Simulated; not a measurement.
Computed results, one entry a study.

```cif
data_cacr2ni2
_symmetry_space_group_name_H-M 'I4/mmm'
_symmetry_Int_Tables_number 139
_cell_length_a 3.9685
_cell_length_b 3.9685
_cell_length_c 10.3835
_cell_angle_alpha 90.000
_cell_angle_beta 90.000
_cell_angle_gamma 90.000
_cell_volume 163.53
loop_
_atom_site_label
_atom_site_type_symbol
_atom_site_symmetry_multiplicity
_atom_site_Wyckoff_symbol
_atom_site_fract_x
_atom_site_fract_y
_atom_site_fract_z
_atom_site_occupancy
Ni1 Ni 4 e 0.50000 0.50000 0.11611 1
Cr1 Cr 4 d 0.00000 0.50000 0.25000 1
Ca1 Ca 2 a 0.00000 0.00000 0.00000 1
_calc_subject 'A hypothetical structure for CaCr2Ni2'
_calc_method 'DFT, PBE, plane-wave PAW, default files, scalar-relativistic, ferromagnetic start, cell and ions relaxed at zero pressure (and 1 further level or step)'
_calc_program 'unnamed code'
_calc_settings_of_one_run 'cutoff 420 eV, 10×10×10 k-mesh, Fermi-Dirac occupations, smearing width 0.05 eV, collinear spin, starting moments 1 1 3 3 0 μB'
_calc_cost '2 runs, 2.4 min in all on 4 threads of Arm Neoverse V2, shared host (the runs of this entry)'
_calc_notes 'In doubt: warnings of the run leave room for a lower electronic state, so energies may not be the lowest and differences between runs may mislead. The run is spin-polarised, with a total moment of 5.91 μB a cell (absolute 6.03). The program’s warnings: other magnetic order. Bands cross the Fermi level, so it is a metal or semimetal at this level. The program estimates, without running it, that another magnetic order lies lower than the one relaxed here.'
_calc_space_group_relaxed 'I4/mmm'
_calc_conventional_cell 'a = 3.969, b = 3.969, c = 10.384 Å; α = 90.0°, β = 90.0°, γ = 90.0°'
_calc_volume_per_atom '16.35 Å³ (guess 14.84)'
_calc_total_moment '5.91 μB in the cell of 5 atoms'
```

[Logs are printed without paths, hosts, clocks, repeated set-up lines and the standing remarks that a program may print on its own settings, such as how far it seeks lower states.]

[Hosts, paths, dates, database ids (printed as entryN), source tags and the programs' standing remarks are cut or masked in the printed files.]
